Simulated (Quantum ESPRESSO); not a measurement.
# Se on Al(110), longbridge start, 2x2 cell: work function, bands and core levels, part 2 of 3

Aim: how the adsorbate changes the work function, the valence spectrum and the core levels in Se on Al(110), longbridge start, 2x2 cell.

Quantum ESPRESSO 7.5; DFT, PBE, plane waves, ultrasoft GBRV pseudopotentials, scalar-relativistic.

So far, work function, upper face (eV): step 3 (the clean face: planar potential) 3.95; step 7 (21 atoms, operation self-consistent run) 4.94.

**8. Projected DOS and spectra**

The input, projwfc.in:

```
&projwfc
  prefix = 'pes'
  outdir = './tmp'
  filpdos = 'pes'
  ngauss = 0
  degauss = 0.01102
  DeltaE = 0.05
  Emin = -30.17
  Emax = 11.83
/
```

Run with:

```sh
OMP_NUM_THREADS=1 mpirun -n 4 projwfc.x -in projwfc.in > projwfc.out
```

Wall time 6.8 s (4 MPI ranks of Arm Neoverse V1, shared host).

This step gave:

```
share of occupied states in no projected shell : 0.015 of the occupied states in the window
DOS at the Fermi level                         : 9.197 states/eV/cell
```

The DOS has structure finer than the step of the table below, so its rows give means over 0.5 eV, whole bins alone (the curve runs from -12.8 to 3.99 eV). Peaks (eV: height): total -1.21: 11.2, 0.99: 12.6, 2.49: 12.2, 3.29: 14.2; Al 3p -2.21: 7.35, 0.99: 8.50, 2.49: 8.19, 3.29: 8.95; Al 3s -4.91: 3.06, 0.19: 2.95, 1.09: 3.08, 1.59: 3.03; Se 4p -3.11: 1.28, -1.21: 2.13; Se 4s -12.41: 5.29.

DOS against E, zero at the Fermi level; means over each step; values in states/eV/cell:

| E (eV) | total | Al 3p | Al 3s | Se 4p | Se 4s |
| --- | --- | --- | --- | --- | --- |
| -12.5 | 3.37 | 0.549 | 0.238 | 0.0195 | 2.56 |
| -12.0 | 0.628 | 0.103 | 0.0441 | 0.00364 | 0.477 |
| -11.5 | 0 | 0 | 0 | 0 | 0 |
| -11.0 | 0.00457 | 9.5e-4 | 0.00356 | 2.8e-6 | 3.2e-5 |
| -10.5 | 1.06 | 0.300 | 0.744 | 6.5e-4 | 0.00714 |
| -10.0 | 1.96 | 0.828 | 1.11 | 0.00127 | 0.0111 |
| -9.5 | 1.99 | 1.05 | 0.921 | 0.00133 | 0.00561 |
| -9.0 | 2.14 | 1.23 | 0.885 | 0.00230 | 0.00795 |
| -8.5 | 3.74 | 2.10 | 1.58 | 0.00908 | 0.0270 |
| -8.0 | 4.13 | 2.45 | 1.62 | 0.0124 | 0.0239 |
| -7.5 | 3.84 | 2.34 | 1.45 | 0.0154 | 0.0186 |
| -7.0 | 4.39 | 2.76 | 1.57 | 0.0231 | 0.0173 |
| -6.5 | 4.03 | 2.54 | 1.41 | 0.0334 | 0.0199 |
| -6.0 | 6.13 | 3.63 | 2.29 | 0.102 | 0.0637 |
| -5.5 | 6.12 | 3.54 | 2.35 | 0.140 | 0.0440 |
| -5.0 | 6.91 | 3.82 | 2.76 | 0.238 | 0.0300 |
| -4.5 | 6.21 | 3.46 | 2.38 | 0.282 | 0.0214 |
| -4.0 | 6.54 | 3.87 | 2.17 | 0.398 | 0.0281 |
| -3.5 | 7.70 | 4.43 | 2.33 | 0.799 | 0.0509 |
| -3.0 | 9.67 | 5.95 | 2.47 | 1.06 | 0.0536 |
| -2.5 | 8.98 | 6.12 | 1.79 | 0.907 | 0.0194 |
| -2.0 | 9.30 | 6.20 | 1.94 | 0.972 | 0.0106 |
| -1.5 | 9.25 | 5.75 | 1.94 | 1.35 | 0.00333 |
| -1.0 | 10.1 | 5.71 | 2.47 | 1.64 | 0.00269 |
| -0.5 | 9.29 | 5.93 | 2.33 | 0.708 | 0.00809 |
| 0.0 | 9.26 | 5.71 | 2.69 | 0.419 | 0.00597 |
| 0.5 | 8.41 | 5.26 | 2.52 | 0.178 | 0.00631 |
| 1.0 | 11.5 | 7.63 | 2.93 | 0.256 | 0.0117 |
| 1.5 | 10.8 | 7.04 | 2.71 | 0.262 | 0.0159 |
| 2.0 | 11.0 | 7.52 | 2.30 | 0.248 | 0.0193 |
| 2.5 | 11.3 | 7.52 | 2.37 | 0.199 | 0.0304 |
| 3.0 | 10.6 | 6.98 | 2.10 | 0.136 | 0.0180 |
| 3.5 | 13.2 | 8.09 | 2.72 | 0.124 | 0.0268 |

This run's widths, added to any smearing of the DOS itself: Gaussian 0.15 eV, Lorentzian 0.1 eV plus 0.08 an eV of depth. The intensity by binding energy, zero at the Fermi level; values in % of the maximum within 13 eV:

| binding energy (eV) | 21.2 eV | 40.8 eV | 100 eV | 1486.7 eV | 8047.8 eV |
| --- | --- | --- | --- | --- | --- |
| -1.0 | 1.58 | 2.24 | 2.50 | 2.13 | 1.98 |
| -0.5 | 2.85 | 4.04 | 4.50 | 3.78 | 3.40 |
| 0.0 | 22.2 | 37.6 | 43.3 | 33.4 | 29.1 |
| 0.5 | 49.8 | 74.9 | 83.9 | 65.5 | 56.2 |
| 1.0 | 90.4 | 93.9 | 95.2 | 94.2 | 81.1 |
| 1.5 | 76.1 | 84.4 | 87.2 | 79.1 | 67.0 |
| 2.0 | 61.1 | 77.6 | 83.9 | 68.9 | 58.5 |
| 2.5 | 56.7 | 74.8 | 81.5 | 65.4 | 56.2 |
| 3.0 | 60.2 | 78.2 | 85.2 | 73.7 | 66.3 |
| 3.5 | 47.6 | 65.4 | 72.3 | 63.7 | 58.6 |
| 4.0 | 31.4 | 52.9 | 61.0 | 50.4 | 46.5 |
| 4.5 | 25.0 | 49.3 | 58.3 | 47.3 | 44.2 |
| 5.0 | 22.0 | 49.1 | 59.1 | 47.2 | 44.9 |
| 5.5 | 17.3 | 43.6 | 53.6 | 41.5 | 40.3 |
| 6.0 | 14.1 | 39.2 | 49.2 | 37.1 | 36.7 |
| 6.5 | 10.1 | 30.9 | 39.1 | 28.3 | 27.5 |
| 7.0 | 8.58 | 28.4 | 36.3 | 25.9 | 25.1 |
| 7.5 | 7.62 | 26.3 | 33.8 | 24.6 | 24.2 |
| 8.0 | 7.01 | 24.9 | 32.2 | 24.0 | 24.1 |
| 8.5 | 5.97 | 21.6 | 28.0 | 21.6 | 22.3 |
| 9.0 | 4.49 | 16.4 | 21.4 | 17.1 | 18.1 |
| 9.5 | 3.66 | 13.5 | 18.0 | 15.2 | 16.9 |
| 10.0 | 3.09 | 11.7 | 15.8 | 14.6 | 17.5 |
| 10.5 | 2.11 | 8.47 | 12.0 | 12.3 | 16.9 |
| 11.0 | 1.10 | 5.62 | 9.13 | 10.7 | 18.4 |
| 11.5 | - | 6.24 | 12.0 | 15.9 | 32.0 |
| 12.0 | - | 11.3 | 24.0 | 33.9 | 72.1 |
| 12.5 | - | 14.3 | 31.1 | 44.4 | 95.6 |

Maxima picked by a test of local sharpness, so broad peaks and shoulders can be missing; peaks within 0.45 eV of a curve's cut are left out. Valence peaks, by row:

| photon energy (eV) | binding energy (eV) | height (% of the maximum within 13 eV) | main shell | its share (%) |
| --- | --- | --- | --- | --- |
| 21.2 | 3.087 | 60.92 | Se 4p | 79.14 |
| 21.2 | 1.187 | 100 | Se 4p | 86.82 |
| 40.8 | 4.787 | 50.55 | Al 3p | 44.63 |
| 40.8 | 3.087 | 79.12 | Al 3p | 45.21 |
| 40.8 | 2.237 | 79.1 | Al 3p | 51.29 |
| 40.8 | 1.187 | 100 | Se 4p | 44.46 |
| 100 | 4.837 | 60.43 | Al 3p | 48.28 |
| 100 | 3.087 | 86.31 | Al 3p | 53 |
| 100 | 2.237 | 86.33 | Al 3p | 60.22 |
| 100 | 1.187 | 100 | Al 3p | 47.4 |
| 100 | 0.487 | 84.15 | Al 3p | 56.98 |
| 1487 | 4.787 | 48.75 | Al 3s | 65.05 |
| 1487 | 3.087 | 75.2 | Se 4p | 44.2 |
| 1487 | 1.937 | 69.15 | Se 4p | 49.38 |
| 1487 | 1.187 | 100 | Se 4p | 59.85 |
| 1487 | 0.387 | 66.02 | Al 3s | 46.07 |
| 8048 | 10.14 | 17.58 | Al 3s | 59.49 |
| 8048 | 4.787 | 45.98 | Al 3s | 71.66 |
| 8048 | 3.137 | 68.31 | Al 3s | 46.21 |
| 8048 | 1.937 | 58.77 | Se 4p | 49.8 |
| 8048 | 1.137 | 85.59 | Se 4p | 59.35 |
| 8048 | 0.387 | 57 | Al 3s | 55.74 |

Shapes are the site's partial DOS without matrix elements, which overweights lines from ligand s bands. Table of intensity by emission energy less the core level's binding energy, zero at the Fermi level; read off at these points; 7 of 10 lines; values in % of the unpolarised maximum:

| emission energy less the core level's binding energy (eV) | Se K-beta valence | Se K-beta valence, E along x | Se K-beta valence, E along y | Se K-beta valence, E along z | Se L3-N1 | Al K-beta | Al K-beta, E along x |
| --- | --- | --- | --- | --- | --- | --- | --- |
| -12.50 | 2.78 | 2.62 | 2.14 | 3.59 | 95.6 | 4.30 | 5.08 |
| -12.00 | 3.20 | 3.07 | 2.45 | 4.06 | 90.3 | 4.71 | 5.38 |
| -11.50 | 3.51 | 3.47 | 2.71 | 4.35 | 61.2 | 4.83 | 5.14 |
| -11.00 | 3.90 | 3.96 | 3.00 | 4.71 | 38.3 | 6.23 | 6.27 |
| -10.50 | 4.39 | 4.57 | 3.35 | 5.22 | 25.1 | 9.52 | 9.43 |
| -10.00 | 5.02 | 5.34 | 3.77 | 5.94 | 17.8 | 14.0 | 14.3 |
| -9.50 | 5.84 | 6.31 | 4.27 | 6.92 | 13.6 | 18.7 | 19.7 |
| -9.00 | 6.89 | 7.56 | 4.87 | 8.20 | 11.3 | 24.3 | 24.9 |
| -8.50 | 8.24 | 9.21 | 5.62 | 9.86 | 10.1 | 30.8 | 30.4 |
| -8.00 | 9.98 | 11.4 | 6.54 | 12.0 | 9.20 | 36.3 | 36.1 |
| -7.50 | 12.3 | 14.3 | 7.71 | 14.7 | 8.51 | 40.2 | 41.5 |
| -7.00 | 15.3 | 18.3 | 9.22 | 18.3 | 8.26 | 43.6 | 45.6 |
| -6.50 | 19.3 | 23.8 | 11.2 | 23.0 | 8.72 | 47.9 | 48.9 |
| -6.00 | 24.6 | 31.3 | 13.9 | 28.6 | 9.40 | 54.2 | 51.9 |
| -5.50 | 31.2 | 41.0 | 17.5 | 35.1 | 9.20 | 58.3 | 56.2 |
| -5.00 | 39.4 | 52.4 | 22.5 | 43.1 | 8.36 | 61.4 | 59.5 |
| -4.50 | 49.3 | 64.6 | 29.6 | 53.5 | 7.76 | 63.4 | 62.8 |
| -4.00 | 60.9 | 76.2 | 39.7 | 66.7 | 8.00 | 67.9 | 67.7 |
| -3.50 | 73.2 | 84.8 | 53.8 | 80.8 | 8.55 | 78.2 | 73.6 |
| -3.11 | 81.9 | 87.5 | 67.9 | 90.0 | 8.21 | 88.4 | 83.7 |
| -3.00 | 84.0 | 87.5 | 72.3 | 92.1 | 7.92 | 90.4 | 86.2 |
| -2.50 | 92.3 | 83.6 | 94.5 | 98.6 | 6.05 | 97.6 | 93.2 |
| -2.21 | 96.0 | 79.7 | 108 | 99.8 | 4.97 | 100.0 | 94.6 |
| -2.00 | 98.1 | 76.4 | 118 | 99.2 | 4.31 | 99.0 | 93.3 |
| -1.61 | 100.0 | 70.1 | 135 | 94.4 | 3.34 | 96.5 | 90.8 |
| -1.50 | 99.8 | 68.2 | 139 | 92.2 | 3.14 | 96.5 | 91.0 |
| -1.11 | 95.6 | 60.8 | 144 | 81.5 | 2.62 | 95.6 | 90.5 |
| -1.00 | 93.4 | 58.5 | 143 | 78.0 | 2.53 | 94.8 | 89.9 |
| -0.50 | 77.9 | 47.1 | 125 | 60.7 | 2.25 | 87.5 | 82.0 |
| 0.00 | 58.7 | 35.7 | 94.8 | 44.7 | 1.80 | 52.0 | 45.7 |
| 0.50 | 41.7 | 26.0 | 66.1 | 32.0 | 1.33 | 16.4 | 14.6 |
| 1.00 | 29.4 | 18.9 | 45.5 | 23.2 | 1.06 | 7.55 | 6.94 |

Sums over each group's atoms; left-over states aren't shared out by site. Site centres, by row:

| group | element | shell | occupied states | centre of occupied part (eV) | centre up to the window's top (eV) |
| --- | --- | --- | --- | --- | --- |
| adsorbate | Se | 4s | 1.757 | -11.41 | -10.82 |
| adsorbate | Se | 4p | 4.499 | -2.297 | -1.67 |
| layer 1 | Al | 3s | 4.207 | -4.549 | -2.515 |
| layer 1 | Al | 3p | 7.219 | -3.635 | -0.8526 |
| layer 2 | Al | 3s | 3.819 | -4.836 | -2.406 |
| layer 2 | Al | 3p | 8.103 | -4.105 | -1.691 |
| layer 3 | Al | 3s | 3.708 | -4.925 | -2.27 |
| layer 3 | Al | 3p | 8.108 | -4.299 | -1.918 |
| other layers | Al | 3s | 8.303 | -4.523 | -2.432 |
| other layers | Al | 3p | 15.29 | -3.681 | -1.046 |

Window up to 4.0 eV. Shell moments, by row:

| element | shell | occupied states an atom | centre of occupied part (eV) | rms width of occupied part (eV) | centre up to the window's top (eV) | rms width up to the window's top (eV) |
| --- | --- | --- | --- | --- | --- | --- |
| Se | 4s | 1.757 | -11.41 | 2.57 | -10.82 | 3.781 |
| Se | 4p | 4.499 | -2.297 | 1.527 | -1.67 | 2.079 |
| Al | 3s | 1.002 | -4.662 | 2.9 | -2.412 | 3.99 |
| Al | 3p | 1.936 | -3.891 | 2.726 | -1.297 | 3.708 |

The spectra weight each projected shell by its atomic cross section (Dirac–Hartree–Slater) and angular factor, for unpolarised light with the analyser at 45° from the beam. Broadening, on top of any smearing of the DOS itself: a Gaussian of 0.15 eV and a Lorentzian of 0.1 eV plus 0.08 times the binding energy (full widths), Fermi edge at 300 K. Each atom is damped by exp[−depth/(λ cos θ)], θ = 30° from the normal, λ from the universal curve. Curves are cut 10 eV under the photon energy, above any shell that the free atom's threshold puts out of reach, or at the lower edge of the window: 11.2 eV at 21.2 eV, 12.8 eV at 40.8 eV, 12.8 eV at 100 eV, 12.8 eV at 1486.7 eV and 12.8 eV at 8047.8 eV. Dipole terms alone, which is rough above 3 keV; no background, satellites or final-state effects.

Share of each shell in the spectrum's area (%), by photon energy:

| shell | 21.2 eV | 40.8 eV | 100 eV | 1486.7 eV | 8047.8 eV |
| --- | --- | --- | --- | --- | --- |
| Se 4s | 0.0 | 3.0 | 6.8 | 12.6 | 27.0 |
| Se 4p | 70.6 | 22.0 | 12.2 | 29.1 | 24.0 |
| Al 3s | 13.3 | 29.6 | 31.5 | 46.2 | 46.3 |
| Al 3p | 16.1 | 45.3 | 49.6 | 12.1 | 2.7 |

Cross sections used, in Mb an electron:

| shell | 21.2 eV | 40.8 eV | 100 eV | 1486.7 eV | 8047.8 eV |
| --- | --- | --- | --- | --- | --- |
| Se 4s | - | 0.075 | 0.065 | 0.0011 | 3.3e-5 |
| Se 4p | 2.0 | 0.14 | 0.027 | 6.9e-4 | 7.5e-6 |
| Al 3s | 0.15 | 0.15 | 0.053 | 3.5e-4 | 4.3e-6 |
| Al 3p | 0.070 | 0.10 | 0.040 | 4.0e-5 | 1.0e-7 |

At the Fermi level the DOS is 9.20 states/eV a cell, and on the broadened curves Al 3p holds 63 % of the total there.

(Continued in part 3 of 3.)

[Logs are printed without paths, hosts, clocks, repeated set-up lines and the standing remarks that a program may print on its own settings, such as how far it seeks lower states.]

[Hosts, paths, dates, database ids (printed as entryN), source tags and the programs' standing remarks are cut or masked in the printed files.]

[Maps of the electrostatic potential energy from the unnamed code leave out the sawtooth potential of an applied field or a dipole correction, so their vacuum need not be flat; work functions include it.]
